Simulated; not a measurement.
# B on Ru(0001): change of the work function, part 2 of 4

Wanted: Δφ(θ) for B/Ru(0001), starting from the fcc site.

Plane-wave DFT, PBE, built-in PAW.

So far, work function, upper face (eV): step 2 (the clean slab) 5.05.

### Step 3. The covered slab, k-mesh 4×4×1, coverage 0.111 ML

System of this step: B/Ru(0001). The cell holds 37 atoms: 36 Ru and 1 B. Its edges and angles: a = 8.100 Å, b = 8.100 Å, c = 26.165 Å, α = 90.0°, β = 90.0°, γ = 60.0°. Vacuum lies along c.

The clean slab as it ended is repeated in the plane and the adsorbate is set on one face; the cell's size fixes the coverage, and the k-mesh shrinks with it to keep the sampling density about even. Adsorbate and upper layers relax, since the dipole depends on the height.

input.yaml reads:

```yaml
crystal:
  lattice:
    - [8.1, 0.0, 0.0]
    - [4.05, 7.0148057706, 0.0]
    - [0.0, 0.0, 26.1651685154]
  atoms:
    - { symbol: Ru, position: [0.2222222222, 0.2222222222, 0.3439687382] }
    - { symbol: Ru, position: [0.0, 0.0, 0.4256957105] }
    - { symbol: Ru, position: [0.2222222222, 0.2222222222, 0.5081636965] }
    - { symbol: Ru, position: [0.0, 0.0, 0.5878543165] }
    - { symbol: Ru, position: [0.2222222222, 0.5555555556, 0.3439687382] }
    - { symbol: Ru, position: [0.0, 0.3333333333, 0.4256957105] }
    - { symbol: Ru, position: [0.2222222222, 0.5555555556, 0.5081636965] }
    - { symbol: Ru, position: [0.0, 0.3333333333, 0.5878543165] }
    - { symbol: Ru, position: [0.2222222222, 0.8888888889, 0.3439687382] }
    - { symbol: Ru, position: [0.0, 0.6666666667, 0.4256957105] }
    - { symbol: Ru, position: [0.2222222222, 0.8888888889, 0.5081636965] }
    - { symbol: Ru, position: [0.0, 0.6666666667, 0.5878543165] }
    - { symbol: Ru, position: [0.5555555556, 0.2222222222, 0.3439687382] }
    - { symbol: Ru, position: [0.3333333333, 0.0, 0.4256957105] }
    - { symbol: Ru, position: [0.5555555556, 0.2222222222, 0.5081636965] }
    - { symbol: Ru, position: [0.3333333333, 0.0, 0.5878543165] }
    - { symbol: Ru, position: [0.5555555556, 0.5555555556, 0.3439687382] }
    - { symbol: Ru, position: [0.3333333333, 0.3333333333, 0.4256957105] }
    - { symbol: Ru, position: [0.5555555556, 0.5555555556, 0.5081636965] }
    - { symbol: Ru, position: [0.3333333333, 0.3333333333, 0.5878543165] }
    - { symbol: Ru, position: [0.5555555556, 0.8888888889, 0.3439687382] }
    - { symbol: Ru, position: [0.3333333333, 0.6666666667, 0.4256957105] }
    - { symbol: Ru, position: [0.5555555556, 0.8888888889, 0.5081636965] }
    - { symbol: Ru, position: [0.3333333333, 0.6666666667, 0.5878543165] }
    - { symbol: Ru, position: [0.8888888889, 0.2222222222, 0.3439687382] }
    - { symbol: Ru, position: [0.6666666667, 0.0, 0.4256957105] }
    - { symbol: Ru, position: [0.8888888889, 0.2222222222, 0.5081636965] }
    - { symbol: Ru, position: [0.6666666667, 0.0, 0.5878543165] }
    - { symbol: Ru, position: [0.8888888889, 0.5555555556, 0.3439687382] }
    - { symbol: Ru, position: [0.6666666667, 0.3333333333, 0.4256957105] }
    - { symbol: Ru, position: [0.8888888889, 0.5555555556, 0.5081636965] }
    - { symbol: Ru, position: [0.6666666667, 0.3333333333, 0.5878543165] }
    - { symbol: Ru, position: [0.8888888889, 0.8888888889, 0.3439687382] }
    - { symbol: Ru, position: [0.6666666667, 0.6666666667, 0.4256957105] }
    - { symbol: Ru, position: [0.8888888889, 0.8888888889, 0.5081636965] }
    - { symbol: Ru, position: [0.6666666667, 0.6666666667, 0.5878543165] }
    - { symbol: B, position: [0.1111111111, 0.1111111111, 0.6560312618] }
kpoints:
  mp_grid: { grid: [4, 4, 1] }
hamiltonian:
  xc: pbe
scf:
  occupations: { method: fermi_dirac, width: 0.1 }
  convergence: { dr2_threshold: 1.0e-08 }
efield:
  axis: 3
  dipole_correction: true
  ramp_position: 0.97
  ramp_width: 0.06
relax:
  f_tol: 0.02
  max_steps: 60
  constraints:
    - { sites: [0, 1, 4, 5, 8, 9, 12, 13, 16, 17, 20, 21, 24, 25, 28, 29, 32, 33] }
output:
  write_potential: true
  write_density: true
  volumetric_format: npy
```

Command:

```sh
$ dft run input.yaml --threads 4 --pin off --max-ram 16384MiB --backend cpu --events-out ev --progress --plain --runs-dir out
```

Numbers of over 12 decimals in the logs are rounded to 6 here.

The program printed:

```text
[...]
Crystal: 37 atoms, lattice volume = 1486.703 Å³
Basis set: ecut = 420 eV, 29157 PW (Γ), exchange–correlation on 120×120×360 points (8 copies of the dense FFT grid, shifted against one another)
Bands: 348, of which v1, the nominal top of the filled ones, is band 290 counted from 1 (289 counted from 0)
Symmetry: 6 space group operations
[...]
k-points: 4 of 16 (time reversal used)
[...]
SCF iter   1: F=—  HF=-211768.965305 eV  |F-HF|=—  |Δ(HF+E_count)|=         —  Δρ=9.24e-3  dr2=6.74e0  ethr=1.77e-3  p=-0.022 e·Å  D=-2.62e-3 V/Å  ΔV_dip=0.07 eV  dr2_dipole=2.34e-1  V_vac-E_F(+/−)=4.82/4.75 eV  ⟨swp⟩=7.5  Hψ=5648  notcnv=0  defer=2
[...]
SCF iter  11: F=-211768.812075 eV  HF=-211768.812075 eV  |F-HF|=4.24e-8  |Δ(HF+E_count)|=   7.90e-8  Δρ=2.84e-7  dr2=1.36e-9  ethr=1.73e-12  p=-0.042 e·Å  D=-5.16e-3 V/Å  ΔV_dip=0.14 eV  dr2_dipole=1.07e-10  V_vac-E_F(+/−)=5.20/5.06 eV  ⟨swp⟩=9.0  Hψ=9044  notcnv=0
SCF 1 converged in 11 iterations: F = -211768.812075 eV  dr2 = 1.36e-9
[...]
relax step   1: F+E_penalty+E_count = -211768.81207461 eV  Δ(F+E_penalty+E_count) = +0.000e0 eV  max|allowed force component| = 3.587e0 eV/Å  Δτ_max = 0.0000 Å  (11 SCF iters, accepted)
[...]
SCF iter  10: F=-211769.684636 eV  HF=-211769.684636 eV  |F-HF|=1.25e-7  |Δ(HF+E_count)|=   5.87e-7  Δρ=4.26e-7  dr2=2.89e-9  ethr=1.73e-12  p=-0.036 e·Å  D=-4.44e-3 V/Å  ΔV_dip=0.12 eV  dr2_dipole=1.85e-10  V_vac-E_F(+/−)=5.18/5.06 eV  ⟨swp⟩=10.0  Hψ=9738  notcnv=0
SCF 2 converged in 10 iterations: F = -211769.684636 eV  dr2 = 2.89e-9
relax step   2: F+E_penalty+E_count = -211769.68463564 eV  Δ(F+E_penalty+E_count) = -8.726e-1 eV  max|allowed force component| = 2.653e0 eV/Å  Δτ_max = 0.1949 Å  (10 SCF iters, accepted)
SCF iter   1: F=—  HF=-211770.163193 eV  |F-HF|=—  |Δ(HF+E_count)|=         —  Δρ=3.97e-3  dr2=1.06e0  ethr=2.05e-3  p=-0.036 e·Å  D=-4.44e-3 V/Å  ΔV_dip=0.12 eV  dr2_dipole=2.03e-1  V_vac-E_F(+/−)=5.19/5.07 eV  ⟨swp⟩=4.0  Hψ=2677  notcnv=0  defer=6
[...]
SCF iter  10: F=-211770.075278 eV  HF=-211770.075278 eV  |F-HF|=1.28e-7  |Δ(HF+E_count)|=   5.86e-7  Δρ=3.96e-7  dr2=2.07e-9  ethr=1.73e-12  p=-0.034 e·Å  D=-4.18e-3 V/Å  ΔV_dip=0.11 eV  dr2_dipole=3.09e-11  V_vac-E_F(+/−)=5.18/5.07 eV  ⟨swp⟩=10.0  Hψ=9815  notcnv=0
SCF 3 converged in 10 iterations: F = -211770.075278 eV  dr2 = 2.07e-9
[...]
relax step   3: F+E_penalty+E_count = -211770.07527843 eV  Δ(F+E_penalty+E_count) = -3.906e-1 eV  max|allowed force component| = 4.777e-1 eV/Å  Δτ_max = 0.1949 Å  (10 SCF iters, accepted)
[...]
relax step   4: F+E_penalty+E_count = -211770.12511260 eV  Δ(F+E_penalty+E_count) = -4.983e-2 eV  max|allowed force component| = 1.791e-1 eV/Å  Δτ_max = 0.1336 Å  (10 SCF iters, accepted)
[...]
relax step   5: F+E_penalty+E_count = -211770.13525978 eV  Δ(F+E_penalty+E_count) = -1.015e-2 eV  max|allowed force component| = 2.211e-2 eV/Å  Δτ_max = 0.0296 Å  (9 SCF iters, accepted)
SCF iter   1: F=—  HF=-211770.134049 eV  |F-HF|=—  |Δ(HF+E_count)|=         —  Δρ=1.60e-4  dr2=2.13e-3  ethr=1.73e-6  p=-0.033 e·Å  D=-3.98e-3 V/Å  ΔV_dip=0.10 eV  dr2_dipole=5.57e-4  V_vac-E_F(+/−)=5.18/5.08 eV  ⟨swp⟩=2.0  Hψ=2031  notcnv=0  defer=3
[...]
SCF iter   6: F=-211770.135413 eV  HF=-211770.135413 eV  |F-HF|=1.24e-7  |Δ(HF+E_count)|=   4.95e-7  Δρ=7.19e-7  dr2=7.36e-9  ethr=1.73e-12  p=-0.033 e·Å  D=-3.96e-3 V/Å  ΔV_dip=0.10 eV  dr2_dipole=1.05e-11  V_vac-E_F(+/−)=5.18/5.08 eV  ⟨swp⟩=10.8  Hψ=10185  notcnv=0
SCF 6 converged in 6 iterations: F = -211770.135413 eV  dr2 = 7.36e-9
relax step   6: F+E_penalty+E_count = -211770.13541276 eV  Δ(F+E_penalty+E_count) = -1.530e-4 eV  max|allowed force component| = 2.027e-3 eV/Å  Δτ_max = 0.0023 Å  (6 SCF iters, accepted)
NSCF: frozen V_eff on 4 k-points
[...]
WARN: The output density's exchange-correlation potential varies sharply where the density is thin. Do not read a vacuum level from v_tot or v_xc, or from such a field of the output density. On a cell that repeats whose density bears no net charge and no dipole along the vacuum's axis use v_es (v_loc + v_h of the components); under efield.dipole_correction with no amplitude use v_es + v_field, which holds any externa [...]
SCF converged after 6 iterations
Free energy (F): -211770.135413 eV
[...]
Internal energy: -211768.772190 eV  (E = F + TS)
E sigma→0 (E₀):  -211769.453801 eV
Entropy (-TS):   -1.363223 eV (-36.844 meV/atom)
Fermi energy:    4.409278 eV
Dipole field:    D = -0.003959 V/Å  (p = -0.032529 e·Å, saw-weighted, corrected)
Work function:   Φ+ = 5.1820 eV   Φ− = 5.0784 eV
[...]
--- Forces (eV/Å), atoms counted from 1 ---
  atom   1  Ru    -0.02867716    -0.01655677     0.45831170
  atom   2  Ru     0.07205750     0.04160242    -0.35113889
  atom   3  Ru    -0.00054419    -0.00031419    -0.00105138
  atom   4  Ru     0.00015203     0.00008777    -0.00037427
  atom   5  Ru    -0.04903548     0.02831065     0.55200461
  atom   6  Ru    -0.00000000    -0.08320484    -0.35113889
  atom   7  Ru    -0.00175561     0.00101360    -0.00048735
  atom   8  Ru     0.00000000    -0.00017554    -0.00037427
  atom   9  Ru     0.00000000     0.03311353     0.45831170
  atom  10  Ru     0.13856433    -0.08000015    -0.61961360
  atom  11  Ru     0.00000000     0.00062837    -0.00105138
  atom  12  Ru     0.00086685    -0.00050047    -0.00046602
  atom  13  Ru     0.00000000    -0.05662129     0.55200461
  atom  14  Ru    -0.07205750     0.04160242    -0.35113889
  atom  15  Ru     0.00000000    -0.00202721    -0.00048735
  atom  16  Ru    -0.00015203     0.00008777    -0.00037427
  atom  17  Ru     0.04903548     0.02831065     0.55200461
  atom  18  Ru    -0.02568461    -0.01482902    -0.45525901
  atom  19  Ru     0.00175561     0.00101360    -0.00048735
  atom  20  Ru     0.00085193     0.00049186     0.00080168
  atom  21  Ru     0.02025572    -0.01169464     0.41636025
  atom  22  Ru    -0.00000000     0.02965803    -0.45525901
  atom  23  Ru     0.00047196    -0.00027248     0.00095835
  atom  24  Ru    -0.00000000    -0.00098373     0.00080168
  atom  25  Ru     0.02867716    -0.01655677     0.45831170
  atom  26  Ru    -0.00000000     0.16000031    -0.61961360
  atom  27  Ru     0.00054419    -0.00031419    -0.00105138
  atom  28  Ru     0.00000000     0.00100095    -0.00046602
  atom  29  Ru     0.00000000     0.02338929     0.41636025
  atom  30  Ru     0.02568461    -0.01482902    -0.45525901
  atom  31  Ru     0.00000000     0.00054497     0.00095835
  atom  32  Ru    -0.00085193     0.00049186     0.00080168
  atom  33  Ru    -0.02025572    -0.01169464     0.41636025
  atom  34  Ru    -0.13856433    -0.08000015    -0.61961360
  atom  35  Ru    -0.00047196    -0.00027248     0.00095835
  atom  36  Ru    -0.00086685    -0.00050047    -0.00046602
  atom  37  B     -0.00000000    -0.00000000    -0.00006134
  max |Σ_I F_I| component: 7.69e-5 eV/Å
--- Band table (eV) ---
  k-point 0: bands = [... 286 lower, 4.6249, 4.6684, 4.6906, 4.6906, 4.7286, 4.7443, 4.7443, 4.7706, ... 54 higher]
  k-point 1: bands = [... 286 lower, 4.3434, 4.3554, 4.3825, 4.4182, 4.5098, 4.5338, 4.5452, 4.6574, ... 54 higher]
  k-point 2: bands = [... 286 lower, 4.1400, 4.1536, 4.3249, 4.4184, 4.4244, 4.4830, 4.5764, 4.6376, ... 54 higher]
  k-point 3: bands = [... 286 lower, 4.1262, 4.2137, 4.2333, 4.3049, 4.4053, 4.4310, 4.4663, 4.5106, ... 54 higher]
--- Relaxed structure (6 steps of the walk, 6 accepted, 0 SCFs on fresh bases) ---
  F+E_penalty+E_count = -211770.13541276 eV   max|allowed force component| = 2.027e-3 eV/Å
  atoms:
    - { symbol: Ru, position: [0.222222, 0.222222, 0.343969] }
    - { symbol: Ru, position: [1.1111101403313758e-11, 1.1111101403313757e-11, 0.4256957105] }
    - { symbol: Ru, position: [0.221978, 0.221978, 0.508292] }
    - { symbol: Ru, position: [-0.00434465, -0.00434465, 0.590890] }
    - { symbol: Ru, position: [0.222222, 0.555556, 0.343969] }
    - { symbol: Ru, position: [1.1111139786024182e-11, 0.333333, 0.4256957105] }
    - { symbol: Ru, position: [0.221289, 0.556022, 0.507863] }
    - { symbol: Ru, position: [-0.00434465, 0.342023, 0.590890] }
    - { symbol: Ru, position: [0.222222, 0.888889, 0.343969] }
    - { symbol: Ru, position: [-2.2222168549745902e-11, 0.666667, 0.4256957105] }
    - { symbol: Ru, position: [0.221978, 0.889377, 0.508292] }
    - { symbol: Ru, position: [0.00149238, 0.665920, 0.587278] }
    - { symbol: Ru, position: [0.555556, 0.222222, 0.343969] }
    - { symbol: Ru, position: [0.333333, 1.1111101403313757e-11, 0.4256957105] }
    - { symbol: Ru, position: [0.556022, 0.221289, 0.507863] }
    - { symbol: Ru, position: [0.342023, -0.00434465, 0.590890] }
    - { symbol: Ru, position: [0.555556, 0.555556, 0.343969] }
    - { symbol: Ru, position: [0.333333, 0.333333, 0.4256957105] }
    - { symbol: Ru, position: [0.556022, 0.556022, 0.507863] }
    - { symbol: Ru, position: [0.334886, 0.334886, 0.587597] }
    - { symbol: Ru, position: [0.555556, 0.888889, 0.343969] }
    - { symbol: Ru, position: [0.333333, 0.666667, 0.4256957105] }
    - { symbol: Ru, position: [0.556529, 0.888402, 0.506808] }
    - { symbol: Ru, position: [0.334886, 0.663561, 0.587597] }
    - { symbol: Ru, position: [0.888889, 0.222222, 0.343969] }
    - { symbol: Ru, position: [0.666667, -2.2222234688031943e-11, 0.4256957105] }
    - { symbol: Ru, position: [0.889377, 0.221978, 0.508292] }
    - { symbol: Ru, position: [0.665920, 0.00149238, 0.587278] }
    - { symbol: Ru, position: [0.888889, 0.555556, 0.343969] }
    - { symbol: Ru, position: [0.666667, 0.333333, 0.4256957105] }
    - { symbol: Ru, position: [0.888402, 0.556529, 0.506808] }
    - { symbol: Ru, position: [0.663561, 0.334886, 0.587597] }
    - { symbol: Ru, position: [0.888889, 0.888889, 0.343969] }
    - { symbol: Ru, position: [0.666667, 0.666667, 0.4256957105] }
    - { symbol: Ru, position: [0.888402, 0.888402, 0.506808] }
    - { symbol: Ru, position: [0.665920, 0.665920, 0.587278] }
    - { symbol: B, position: [0.111111, 0.111111, 0.637183] }
```

Elapsed: 12 min, on 4 threads of Arm Neoverse V1, shared host; peak memory 8.7 GiB; 35 min of CPU time.

Relaxation path:

```
step  energy less that of the first step (eV)  largest force component (eV/Å)
   1                                   0.0000                          3.5868
   2                                  -0.8726                          2.6530
   3                                  -1.2632                          0.4777
   4                                  -1.3130                          0.1791
   5                                  -1.3232                          0.0221
   6                                  -1.3233                          0.0020
```

Forces are held to the 6 operations that the run works with; a distortion that breaks them can't arise in this run.

The atoms that moved most (Å):

```
atom      dx      dy      dz  length
 B37   0.000   0.000  -0.493   0.493
 Ru4  -0.053  -0.030   0.079   0.100
Ru16   0.053  -0.030   0.079   0.100
 Ru8   0.000   0.061   0.079   0.100
Ru23   0.006  -0.003  -0.035   0.036
Ru31   0.000   0.007  -0.035   0.036
Ru35  -0.006  -0.003  -0.035   0.036
Ru24   0.000  -0.022  -0.007   0.023
```

Final coordinates:

```
Ru B
1.0
     8.10000    0.00000    0.00000
     4.05000    7.01481    0.00000
     0.00000    0.00000   26.16517
Ru B
36 1
Direct
  0.22222 0.22222 0.34397
  0.00000 0.00000 0.42570
  0.22198 0.22198 0.50829
  0.99566 0.99566 0.59089
  0.22222 0.55556 0.34397
  0.00000 0.33333 0.42570
  0.22129 0.55602 0.50786
  0.99566 0.34202 0.59089
  0.22222 0.88889 0.34397
  0.00000 0.66667 0.42570
  0.22198 0.88938 0.50829
  0.00149 0.66592 0.58728
  0.55556 0.22222 0.34397
  0.33333 0.00000 0.42570
  0.55602 0.22129 0.50786
  0.34202 0.99566 0.59089
  0.55556 0.55556 0.34397
  0.33333 0.33333 0.42570
  0.55602 0.55602 0.50786
  0.33489 0.33489 0.58760
  0.55556 0.88889 0.34397
  0.33333 0.66667 0.42570
  0.55653 0.88840 0.50681
  0.33489 0.66356 0.58760
  0.88889 0.22222 0.34397
  0.66667 0.00000 0.42570
  0.88938 0.22198 0.50829
  0.66592 0.00149 0.58728
  0.88889 0.55556 0.34397
  0.66667 0.33333 0.42570
  0.88840 0.55653 0.50681
  0.66356 0.33489 0.58760
  0.88889 0.88889 0.34397
  0.66667 0.66667 0.42570
  0.88840 0.88840 0.50681
  0.66592 0.66592 0.58728
  0.11111 0.11111 0.63718
```

Numbers from this step:

```yaml
energy_at_zero_smearing: -211769.4538 eV
work_function_upper_face: 5.182 eV
work_function_lower_face: 5.078 eV
dipole_along_the_normal: -0.03253 e·Å
step_between_the_vacuum_levels: 0.1036 eV
```

Running mean over 2.138 Å of the planar mean; the ramp of the sawtooth is left out. Table of electron's electrostatic potential energy less the Fermi level by z:

```
z (Å)  electron's electrostatic potential energy less the Fermi level (eV)
    4                                                                 5.08
    5                                                                 5.07
    6                                                                 4.99
    7                                                                 3.95
    8                                                                -6.27
    9                                                                -14.2
   10                                                                -14.7
   11                                                                -14.8
   12                                                                -14.8
   13                                                                -14.9
   14                                                                -15.0
   15                                                                -14.7
   16                                                                -12.1
   17                                                                 1.12
   18                                                                 4.70
   19                                                                 5.15
   20                                                                 5.18
   21                                                                 5.18
   22                                                                 5.18
   23                                                                 5.18
```

The relaxation took 6 steps and lowered the energy by 1.3 eV; the largest force on the free atoms ends at 0.0020 eV/Å.

The covered face has 5.18 eV, +0.14 eV against the clean one; the bare back face has moved by +0.00 eV, a measure of how thin the slab is.

[end of part 2 of 4]

[Logs are printed without paths, hosts, clocks, repeated set-up lines and the standing remarks that a program may print on its own settings, such as how far it seeks lower states.]

[Hosts, paths, dates, database ids (printed as entryN), source tags and the programs' standing remarks are cut or masked in the printed files.]

[Maps of the electrostatic potential energy from the program leave out the sawtooth potential of an applied field or a dipole correction, so their vacuum need not be flat; planar profiles and work functions include it.]
